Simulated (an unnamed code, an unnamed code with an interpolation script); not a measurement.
**Ba2CaMoO6 (Fm-3m): quasiparticle bands by Wannier interpolation**

G0W0 gives levels on a mesh alone; what do the bands of Ba2CaMoO6 (Fm-3m) look like between the points?

Program: the unnamed code. Level of theory: LDA, Wannier functions and G0W0, plane waves, PAW. Results are calculated unless marked as measured.

## Step 1: The structure

It takes space group Fm-3m (No. 225, cubic). Conventional cell: a = 8.380 Å, b = 8.380 Å, c = 8.380 Å, α = 90.00°, β = 90.00°, γ = 90.00°. Ba has 12 O at 2.97 Å nearest. Nearest to Ca lie 6 O at 2.28 Å. Nearest to Mo lie 6 O at 1.91 Å. Nearest to O lie 1 Mo at 1.91 Å and 1 Ca at 2.28 Å and 4 Ba at 2.97 Å. Farther neighbours and most contacts between anions are not listed.

The cell and positions come from the Crystallography Open Database and are kept as given unless a step says otherwise. Spin-orbit coupling is left out unless a step names it.

## Step 2: LDA bands

The cheap functional maps the bands first; the places of the edges decide which points the dearer methods must see.

This step: DFT, LDA, plane waves, PAW; PAW set soft_1.

Contents of input.yaml:

```yaml
crystal:
  lattice:
    - [0.0, 4.1900565, 4.1900565]
    - [4.1900565, 0.0, 4.1900565]
    - [4.1900565, 4.1900565, 0.0]
  atoms:
    - { symbol: Ba, position: [0.25, 0.25, 0.25] }
    - { symbol: Ba, position: [0.75, 0.75, 0.75] }
    - { symbol: Ca, position: [0.0, 0.0, 0.0] }
    - { symbol: Mo, position: [0.5, 0.5, 0.5] }
    - { symbol: O, position: [0.72814, 0.27186, 0.27186] }
    - { symbol: O, position: [0.27186, 0.72814, 0.27186] }
    - { symbol: O, position: [0.27186, 0.72814, 0.72814] }
    - { symbol: O, position: [0.72814, 0.27186, 0.72814] }
    - { symbol: O, position: [0.27186, 0.27186, 0.72814] }
    - { symbol: O, position: [0.72814, 0.72814, 0.27186] }
kpoints:
  mp_grid: { grid: [4, 4, 4] }
  band_path:
    path:
      - [[0.0, 0.0, 0.0], [0.5, 0.0, 0.5], [0.625, 0.25, 0.625]]
      - [[0.375, 0.375, 0.75], [0.0, 0.0, 0.0], [0.5, 0.5, 0.5], [0.5, 0.25, 0.75], [0.5, 0.0, 0.5]]
    npoints: 10
hamiltonian:
  xc: lda
  pseudopotentials: { kind: paw, paw: { folder: soft_1 }, xc_functional: pbe }
scf:
  occupations: { method: fermi_dirac, width: 0.02 }
  n_extra_bands: 78
output:
  eigenvalues: true
  forces: true
  stress: true
  fatbands: true
  write_density: true
  write_potential: true
  elf: true
  volumetric_format: npy
```

Run with:

```sh
> dft run input.yaml --threads 2 --pin off --max-ram 92160MiB --backend cuda --events-out ev --progress --plain --runs-dir out --devices 1 --max-vram 13GiB
```

Numbers of over 12 decimals in the logs are rounded to 6 here.

The log of the run:

```text
scf.n_extra_bands = 78 over 40 filled bands (N_el = 80.0): the run solves 118 bands
GPUs: using 1 of 1 available (devices: 1).
Engine: dft, x86_64-unknown-linux-gnu
Pseudopotentials: kind: paw
Pseudopotential: Ba, paw, valence charge 10, recommended cutoff 420 eV (normal), soft_1/Ba.paw
Pseudopotential: Ca, paw, valence charge 10, recommended cutoff 420 eV (normal), soft_1/Ca.paw
Pseudopotential: Mo, paw, valence charge 14, recommended cutoff 420 eV (normal), soft_1/Mo.paw
Pseudopotential: O, paw, valence charge 6, recommended cutoff 420 eV (normal), soft_1/O.paw
Functional definition: SPW92
  exchange = slater_x
  correlation = pw_c
device memory: the entry about to start is reckoned to put 4.0 GiB on a device that reports 45.0 GiB free (of which the cap on the GPU budget leaves the run 13.0 GiB)
GPU FFT provider: cuFFT
GPU libraries: cuBLAS 13.8.2, cuFFT 12.4.0, cuSOLVER 12.3.4
Crystal: 10 atoms, lattice volume = 147.126 Å³
Basis set: ecut = 420 eV, 2891 PW (Γ)
Bands: 118, of which v1, the nominal top of the filled ones, is band 40 counted from 1 (39 counted from 0)
Symmetry: 48 space group operations
Space group: Fm-3m (ITA 225), of the structure as read, at distance tolerance 5.3e-5 Å
k-points: 8 of 64
Non-local potential: Ba, projectors of the file, l = 0: 3, l = 1: 2, l = 2: 2, l = 3: 2
Non-local potential: Ca, projectors of the file, l = 0: 3, l = 1: 2, l = 2: 2
Non-local potential: Mo, projectors of the file, l = 0: 3, l = 1: 2, l = 2: 2, l = 3: 1
Non-local potential: O, projectors of the file, l = 0: 2, l = 1: 2, l = 2: 1
PAW form: soft (Blöchl's): semilocal exchange-correlation on the pseudo side does not see the compensation charge
PAW frozen core: Ba, regenerated for the run's functional, and the local potential with it (the file was generated under x = pbe(κ = 0.804, μ = 0.219515), c = pbe(β = 0.066725))
PAW frozen core: Ca, regenerated for the run's functional, and the local potential with it (the file was generated under x = pbe(κ = 0.804, μ = 0.219515), c = pbe(β = 0.066725))
PAW frozen core: Mo, regenerated for the run's functional, and the local potential with it (the file was generated under x = pbe(κ = 0.804, μ = 0.219515), c = pbe(β = 0.066725))
PAW frozen core: O, regenerated for the run's functional, and the local potential with it (the file was generated under x = pbe(κ = 0.804, μ = 0.219515), c = pbe(β = 0.066725))
PAW one-centre angular grid: Ba, 194 points (default); XC on 64 Gauss nodes
PAW one-centre angular grid: Ca, 110 points (default); XC on 64 Gauss nodes
PAW one-centre angular grid: Mo, 590 points (default); XC on 64 Gauss nodes
PAW one-centre angular grid: O, 110 points (default); XC on 64 Gauss nodes
Initial density: superposition of atomic densities (chi_scale 0.1, normalization cell, long waves kept (reshape's long-wave potential 0.01 eV rms))
Initial wavefunctions: pseudopotential atomic-orbital guess
GPU buffer pool allocated for 64000 grid points (all kernels)
GPU transforms: local potential and band sums: pruned to the plane-wave sphere, on 40×40×40
Functional: x = slater, c = lda
SCF iter   1: F=—  HF=-21531.401481 eV  |F-HF|=—  |Δ(HF+E_count)|=         —  Δρ=1.06e-1  dr2=4.74e1  ethr=3.10e-3  ⟨swp⟩=6.5  Hψ=5106  notcnv=0  defer=314
preconditioner: auto → Resta (q_TF=auto, 2.465 Å⁻¹)  ε∞=2.2  [insulator: Δε(μ)=2.799 eV  Ē_g=22.554 eV  σ=0.020 eV  W_gap=1.00  n_scr=26 (ndim 8)  ℏωp=24.9 eV  f_vac=0.000  D(μ)=0.00/eV (n_scr^D=0)  ε∞_Penn≈2.2]
SCF iter   2: F=—  HF=-21521.014153 eV  |F-HF|=—  |Δ(HF+E_count)|=    1.04e1  Δρ=4.53e-2  dr2=6.59e0  ethr=3.10e-3  ⟨swp⟩=2.0  Hψ=1448  notcnv=0  defer=576
SCF iter   3: F=—  HF=-21519.585174 eV  |F-HF|=—  |Δ(HF+E_count)|=    1.43e0  Δρ=1.11e-2  dr2=1.28e-1  ethr=3.10e-3  ⟨swp⟩=3.0  Hψ=817  notcnv=0  defer=579
SCF iter   4: F=—  HF=-21519.558788 eV  |F-HF|=—  |Δ(HF+E_count)|=   2.64e-2  Δρ=3.92e-3  dr2=1.77e-2  ethr=1.60e-4  ⟨swp⟩=2.1  Hψ=1058  notcnv=0  defer=581
SCF iter   5: F=—  HF=-21519.555708 eV  |F-HF|=—  |Δ(HF+E_count)|=   3.08e-3  Δρ=7.40e-4  dr2=9.81e-4  ethr=2.22e-5  ⟨swp⟩=2.0  Hψ=710  notcnv=0  defer=581
SCF iter   6: F=—  HF=-21519.555572 eV  |F-HF|=—  |Δ(HF+E_count)|=   1.36e-4  Δρ=9.01e-5  dr2=1.75e-5  ethr=1.23e-6  ⟨swp⟩=3.0  Hψ=715  notcnv=0  defer=581
SCF iter   7: F=—  HF=-21519.555384 eV  |F-HF|=—  |Δ(HF+E_count)|=   1.88e-4  Δρ=3.01e-5  dr2=1.89e-6  ethr=2.19e-8  ⟨swp⟩=2.0  Hψ=800  notcnv=0  defer=581
SCF iter   8: F=-21519.555384 eV  HF=-21519.555384 eV  |F-HF|=6.44e-8  |Δ(HF+E_count)|=   3.92e-7  Δρ=5.84e-6  dr2=7.22e-8  ethr=1.25e-10  ⟨swp⟩=15.9  Hψ=8325  notcnv=0
SCF 1 converged in 8 iterations: F = -21519.555384 eV  dr2 = 7.22e-8
[...]
device memory: the entry about to start is reckoned to put 3.0 GiB on a device that reports 45.0 GiB free (of which the cap on the GPU budget leaves the run 13.0 GiB)
NSCF: frozen V_eff on 62 k-points
SCF converged after 8 iterations
Free energy (F): -21519.555384 eV
Harris-Foulkes:  -21519.555384 eV  (|F-HF|=6.44e-8)
Internal energy: -21519.555384 eV  (E = F + TS)
E sigma→0 (E₀):  -21519.555384 eV
Fermi energy:    9.847966 eV
--- Per-component energies (eV) ---
  E_band       = -305.312322
  E_kinetic    = 2000.772112
  E_local      = -4724.220811  (includes V_loc(G=0)·N_el)
  E_nonlocal   = 757.780817
  E_hartree    = 1713.924351
  E_xc         = -1120.605641
  E_vxc        = -1182.297507  (∫ρ·V_xc dr)
  E_paw        = -14883.269133  (= ΣΔE_a)
  E_vpaw       = -585.204755  (= ΣTr[D̂ρ^β])
  E_aug_tail   = 0.004744  (compensation charges beyond the density's cutoff)
  E_ewald      = -5265.844372
  E_core_change = 1.902550  (= ΣΔE_core)
  E_smearing   = -0.000000  (= −TS)
  E_closure    = -0.000000  (closes the sum)
  Σ components = -21519.555384   (vs F -21519.555384, Δ=0.00e0)
--- Forces (eV/Å), atoms counted from 1 ---
  atom   1  Ba    -0.00000000     0.00000000    -0.00000000
  atom   2  Ba     0.00000000     0.00000000     0.00000000
  atom   3  Ca    -0.00000000     0.00000000    -0.00000000
  atom   4  Mo     0.00000000    -0.00000000    -0.00000000
  atom   5  O     -0.18422384     0.00000000    -0.00000000
  atom   6  O      0.00000000    -0.18422384     0.00000000
  atom   7  O      0.18422384     0.00000000    -0.00000000
  atom   8  O      0.00000000     0.18422384    -0.00000000
  atom   9  O     -0.00000000     0.00000000    -0.18422384
  atom  10  O      0.00000000    -0.00000000     0.18422384
  max |Σ_I F_I| component: 2.83e-17 eV/Å
--- Stress (GPa, compression-positive) ---
       -5.228394       0.000000      -0.000000
       -0.000000      -5.228394       0.000000
        0.000000       0.000000      -5.228394
  P = ⅓ Tr σ = -5.2284 GPa (-52.284 kbar)
--- Band table (eV; the first three rows and the last of 8) ---
  k-point 0: bands = [... 36 lower, 8.4511, 8.7736, 8.7736, 8.7736, 11.3151, 11.3151, 11.3151, 13.3095, ... 74 higher]
  k-point 1: bands = [... 36 lower, 8.2006, 8.5532, 8.5532, 8.6431, 11.4444, 11.5484, 11.5484, 13.9950, ... 74 higher]
  k-point 2: bands = [... 36 lower, 7.9932, 8.3131, 8.3131, 8.4649, 11.6229, 11.7317, 11.7317, 15.0200, ... 74 higher]
  k-point 7: bands = [... 36 lower, 7.9356, 7.9356, 8.4043, 8.4043, 11.5536, 11.5536, 12.1047, 15.2386, ... 74 higher]
```

The job ended after 8.8 s (1 × NVIDIA H100 80GB HBM3 (shared by 6 runs) with 2 threads of AMD EPYC 7R13 (Zen 3), shared host; peak memory 1 GiB).

Numbers from this step:

```yaml
pressure: -5.228 GPa
filled_bands: 40
gap: 2.138 eV
valence_top_at: Γ
conduction_bottom_at: X
least_direct_gap: 2.184 eV
```

The gap is indirect, with the least direct gap 0.05 eV higher. The pressure of -5 GPa says that this functional would shrink the cell; it is kept.

Valence density in the ac plane of the conventional cell at fractional y = 0.000, with atoms of Ca and Mo and O within 0.2 Å of it. It is the smooth field of the valence electrons, not physical close to the nuclei.

Ten even steps from '_' (0.0 e/Å³) to '@' (7.7 e/Å³), each cell a mean:
```
##==..__..==##==....++%%##--..::****::____::**
--..______..::..____::==--..__......________::
______________________....____________________
____________________..--::____________________
--..________________--%%**..________________::
%%--________________==%%**..______________..**
%%--________________..--::________________..**
--..______________________________________..::
..__________________________________________..
==::____..::..______..::::________....____..--
%%++....==##==..__..==##++::____::****::..--##
@@**::..**@@++..__..++%%##::____--%%%%--..==%%
**--....::==::______--++==..____..==--..__::++
::..__________________....__________________..
....________________________________________..
++::__________________....________________..==
@@==________________::++==..______________::##
**::________________==@@##::______________..==
..__________________::**==..________________..
____________________......____________________
..__________________..::..__________________..
++::______::==::....--**++::__..----..____..==
%%++..__..**@@++..::**@@%%==..--%%%%--____--##
```
Columns run along a (8.4 Å), rows up along c (8.4 Å), edges of the conventional cell, whose origin can differ from the input's. Atoms in or near the plane, at fractional coordinates: Ca at (0.00, 0.00), Ca at (0.50, 0.50), Mo at (0.50, 0.00), Mo at (0.00, 0.50), O at (0.27, 0.00), O at (0.77, 0.50), O at (0.73, 0.00), O at (0.23, 0.50), O at (0.00, 0.27), O at (0.50, 0.77), O at (0.50, 0.23), O at (0.00, 0.73).

ELF in the ac plane of the conventional cell at fractional y = 0.000, with atoms of Ca and Mo and O within 0.2 Å of it. It is the smooth field of the valence electrons, not physical close to the nuclei.

Values, 12 rows by 16 columns, each cell a mean:
```
0.81 0.55 0.26 0.76 0.70 0.68 0.33 0.60 0.63 0.40 0.54 0.71 0.77 0.44 0.35 0.78
0.34 0.18 0.09 0.32 0.39 0.22 0.26 0.50 0.53 0.36 0.20 0.36 0.37 0.13 0.12 0.30
0.73 0.70 0.24 0.03 0.02 0.13 0.63 0.70 0.60 0.74 0.27 0.03 0.02 0.12 0.58 0.76
0.64 0.70 0.22 0.05 0.05 0.10 0.48 0.70 0.71 0.59 0.18 0.04 0.05 0.12 0.58 0.70
0.47 0.27 0.26 0.52 0.53 0.22 0.11 0.35 0.39 0.18 0.11 0.46 0.56 0.36 0.22 0.42
0.61 0.47 0.58 0.64 0.74 0.48 0.42 0.82 0.82 0.63 0.29 0.77 0.62 0.69 0.38 0.65
0.63 0.40 0.54 0.71 0.77 0.44 0.35 0.78 0.81 0.55 0.26 0.76 0.70 0.68 0.33 0.60
0.53 0.36 0.20 0.36 0.37 0.13 0.12 0.30 0.34 0.18 0.09 0.32 0.39 0.22 0.26 0.50
0.60 0.74 0.27 0.03 0.02 0.12 0.58 0.76 0.73 0.70 0.24 0.03 0.02 0.13 0.63 0.70
0.71 0.59 0.18 0.04 0.05 0.12 0.58 0.70 0.64 0.70 0.22 0.05 0.05 0.10 0.48 0.70
0.39 0.18 0.11 0.46 0.56 0.36 0.22 0.42 0.47 0.27 0.26 0.52 0.53 0.22 0.11 0.35
0.82 0.63 0.29 0.77 0.62 0.69 0.38 0.65 0.61 0.47 0.58 0.64 0.74 0.48 0.42 0.82
```
Columns run along a (8.4 Å), rows up along c (8.4 Å), edges of the conventional cell, whose origin can differ from the input's. Atoms in or near the plane, at fractional coordinates: Ca at (0.00, 0.00), Ca at (0.50, 0.50), Mo at (0.50, 0.00), Mo at (0.00, 0.50), O at (0.27, 0.00), O at (0.77, 0.50), O at (0.73, 0.00), O at (0.23, 0.50), O at (0.00, 0.27), O at (0.50, 0.77), O at (0.50, 0.23), O at (0.00, 0.73).

## Step 3: Wannier functions (Mo:4d O:2p) on 8×8×8

Localised functions give a small Hamiltonian that interpolates between mesh points at no cost.

This step: maximally localised Wannier functions, LDA, plane waves, PAW; PAW set soft_1.

input.yaml, the sections that differ from step 2:

```yaml
kpoints:
  mp_grid: { grid: [4, 4, 4] }
scf:
  occupations: { method: fixed }
  n_extra_bands: 78
output:
  wannier:
    kmesh: [8, 8, 8]
    projections: [{ species: Mo, l: d, shell: 4 }, { species: O, l: p, shell: 2 }]
    minimise: true
    write_hr: true
    seedname: w
    conv_tol: 1.0e-06
    max_iter: 20000
    stability_check: false
    disentanglement:
      window: [4.09, 17.09]
      frozen_window: [4.09, 13.21]
      conv_tol: 1.0e-08
# crystal, hamiltonian: as in step 2
```

The log of the run:

```text
[...]
GPUs: using 1 of 1 available (devices: 1).
[...]
GPU FFT provider: cuFFT
GPU libraries: cuBLAS 13.8.2, cuFFT 12.4.0, cuSOLVER 12.3.4
Crystal: 10 atoms, lattice volume = 147.126 Å³
Basis set: ecut = 420 eV, 2891 PW (Γ)
Bands: 118, of which v1, the nominal top of the filled ones, is band 40 counted from 1 (39 counted from 0)
Symmetry: 48 space group operations
[...]
k-points: 8 of 64
[...]
GPU buffer pool allocated for 64000 grid points (all kernels)
[...]
SCF iter   1: F=—  HF=-21531.401555 eV  |F-HF|=—  |Δ(HF+E_count)|=         —  Δρ=1.06e-1  dr2=4.75e1  ethr=3.10e-3  ⟨swp⟩=5.8  Hψ=3605  notcnv=0  defer=600
[...]
SCF iter  10: F=-21519.555384 eV  HF=-21519.555384 eV  |F-HF|=1.25e-9  |Δ(HF+E_count)|=   1.03e-7  Δρ=9.12e-7  dr2=1.58e-9  ethr=1.25e-10  ⟨swp⟩=14.4  Hψ=7792  notcnv=0
SCF 1 converged in 10 iterations: F = -21519.555384 eV  dr2 = 1.58e-9
[...]
NSCF: frozen V_eff on 8 k-points
the band table was solved once the SCF had ended and its energy, with any forces and stress, was formed, with the checks that follow a solve (3369 applications of the Hamiltonian). They found nothing against the state; the energy, forces and stress were not computed again (output.eigenvalues in the input reference)
[...]
the Wannier pass solved 32 of the 512 points of its mesh, and has the states at the others by symmetry: states obtained by the crystal's operations at points that were solved too leave a residual of 3.80e-13 eV (read by the count's bands and the next), within 5.56e-6 eV
SCF converged after 10 iterations
Free energy (F): -21519.555384 eV
[...]
Internal energy: -21519.555384 eV  (E = F + TS)
E sigma→0 (E₀):  -21519.555384 eV
Fermi energy:    8.773605 eV
[...]
--- Band table (eV; the first three rows and the last of 8) ---
  k-point 0: bands = [... 36 lower, 8.4512, 8.7736, 8.7736, 8.7736, 11.3150, 11.3150, 11.3150, 13.3095, ... 74 higher]
  k-point 1: bands = [... 36 lower, 8.2006, 8.5533, 8.5533, 8.6431, 11.4443, 11.5483, 11.5483, 13.9951, ... 74 higher]
  k-point 2: bands = [... 36 lower, 7.9932, 8.3132, 8.3132, 8.4650, 11.6228, 11.7317, 11.7317, 15.0200, ... 74 higher]
  k-point 7: bands = [... 36 lower, 7.9356, 7.9356, 8.4043, 8.4043, 11.5536, 11.5536, 12.1046, 15.2386, ... 74 higher]
Wannier search: line search 1 of at most 20000: gauge-dependent spread (as the search counts it) 1.4792107 Å², largest recent change 1.2e-1 Å² against conv_tol 1.0e-6 Å², 0 stops escaped
```

Elapsed: 24 s, on 1 × NVIDIA H100 80GB HBM3 (shared by 6 runs) with 2 threads; peak memory 2 GiB; 28 s of CPU time.

Numbers from this step:

```yaml
gauge_invariant_spread: 43.08 Å²
diagonal_spread: 0.003948 Å²
off_diagonal_spread: 1.219 Å²
total_spread: 44.31 Å²
least_projectability: 0.1318
localisation_steps: 64
disentanglement_steps: 271
r_m_s_interpolation_error: 1.83e-4 eV
r_m_s_error_near_the_gap: 1.98e-4 eV
```

Near the gap the model misses directly solved bands by 0.2 meV r.m.s. and by 1 meV at most in the window tested. This tests the starting bands, not the corrections carried with them.

Wannier functions, by row:

```tsv
function	x (Å)	y (Å)	z (Å)	spread (Å²)	nearest atom	distance (Å)
1	4.19	4.19	4.19	6.377	Mo4	0
2	4.19	4.19	4.19	1.519	Mo4	0
3	4.19	4.19	4.19	1.519	Mo4	0
4	4.19	4.19	4.19	6.376	Mo4	0
5	4.19	4.19	4.19	1.519	Mo4	0
6	2.251	4.19	4.19	1.344	O5	0.027
7	2.175	4.19	4.19	1.811	O5	0.103
8	2.251	4.19	4.19	1.344	O5	0.027
9	4.19	2.251	4.19	1.344	O6	0.027
10	4.19	2.251	4.19	1.344	O6	0.027
11	4.19	2.175	4.19	1.811	O6	0.103
12	6.129	4.19	4.19	1.344	O7	0.027
13	6.205	4.19	4.19	1.811	O7	0.103
14	6.129	4.19	4.19	1.344	O7	0.027
15	4.19	6.129	4.19	1.344	O8	0.027
16	4.19	6.129	4.19	1.344	O8	0.027
17	4.19	6.205	4.19	1.811	O8	0.103
18	4.19	4.19	2.175	1.81	O9	0.103
19	4.19	4.19	2.251	1.344	O9	0.027
20	4.19	4.19	2.251	1.344	O9	0.027
21	4.19	4.19	6.205	1.81	O10	0.103
22	4.19	4.19	6.129	1.344	O10	0.027
23	4.19	4.19	6.129	1.344	O10	0.027
```

Frozen up to 4.44 eV; above it the model need not follow the bands. Electronic bands along the path, in eV, zero at the valence-band top:

```tsv
point	band 37	band 38	band 39	band 40	band 41	band 42	band 43	band 44
Γ	-0.32	0.00	0.00	0.00	2.54	2.54	2.54	6.95
halfway	-0.51	-0.34	-0.34	-0.02	2.32	3.02	3.02	6.51
X	-1.00	-0.53	-0.53	-0.05	2.14	3.34	3.34	6.13
halfway	-0.92	-0.65	-0.59	-0.08	2.24	3.29	3.30	6.23
U	-0.77	-0.76	-0.72	-0.18	2.49	3.16	3.22	6.48
jump to K	-0.77	-0.76	-0.72	-0.18	2.49	3.16	3.22	6.48
halfway	-0.55	-0.32	-0.28	-0.19	2.69	2.83	2.90	6.95
Γ	-0.32	0.00	0.00	0.00	2.54	2.54	2.54	6.95
halfway	-0.57	-0.22	-0.22	-0.13	2.67	2.77	2.77	7.07
L	-0.78	-0.46	-0.46	-0.31	2.85	2.96	2.96	7.29
halfway	-0.81	-0.66	-0.40	-0.35	2.83	2.86	3.15	6.87
W	-0.84	-0.84	-0.37	-0.37	2.78	2.78	3.33	6.51
halfway	-0.75	-0.74	-0.64	-0.12	2.34	3.18	3.33	6.31
X	-1.00	-0.53	-0.53	-0.05	2.14	3.34	3.34	6.13
```

The same for Kohn-Sham, solved directly:

```tsv
point	band 37	band 38	band 39	band 40	band 41	band 42	band 43	band 44
Γ	-0.32	0.00	0.00	0.00	2.54	2.54	2.54	4.54
X	-1.00	-0.53	-0.53	-0.05	2.14	3.34	3.34	6.03
U	-0.77	-0.76	-0.72	-0.18	2.49	3.16	3.22	6.30
K	-0.77	-0.76	-0.72	-0.18	2.49	3.16	3.22	6.30
Γ	-0.32	0.00	0.00	0.00	2.54	2.54	2.54	4.54
L	-0.78	-0.46	-0.46	-0.31	2.85	2.96	2.96	6.25
W	-0.84	-0.84	-0.37	-0.37	2.78	2.78	3.33	6.47
X	-1.00	-0.53	-0.53	-0.05	2.14	3.34	3.34	6.03
```

(Part 1 of 2 ends here.)

[Paths, hosts, dates, memory and timing lines, banners, echoed tables and standing remarks are left out of the program output.]

[Logs are printed without paths, hosts, clocks, repeated set-up lines and the standing remarks that a program may print on its own settings, such as how far it seeks lower states.]

[Runs of the session that timed out or met a known fault of the program may be left out.]

[Hosts, paths, dates, database ids (printed as entryN), source tags and the programs' standing remarks are cut or masked in the printed files.]
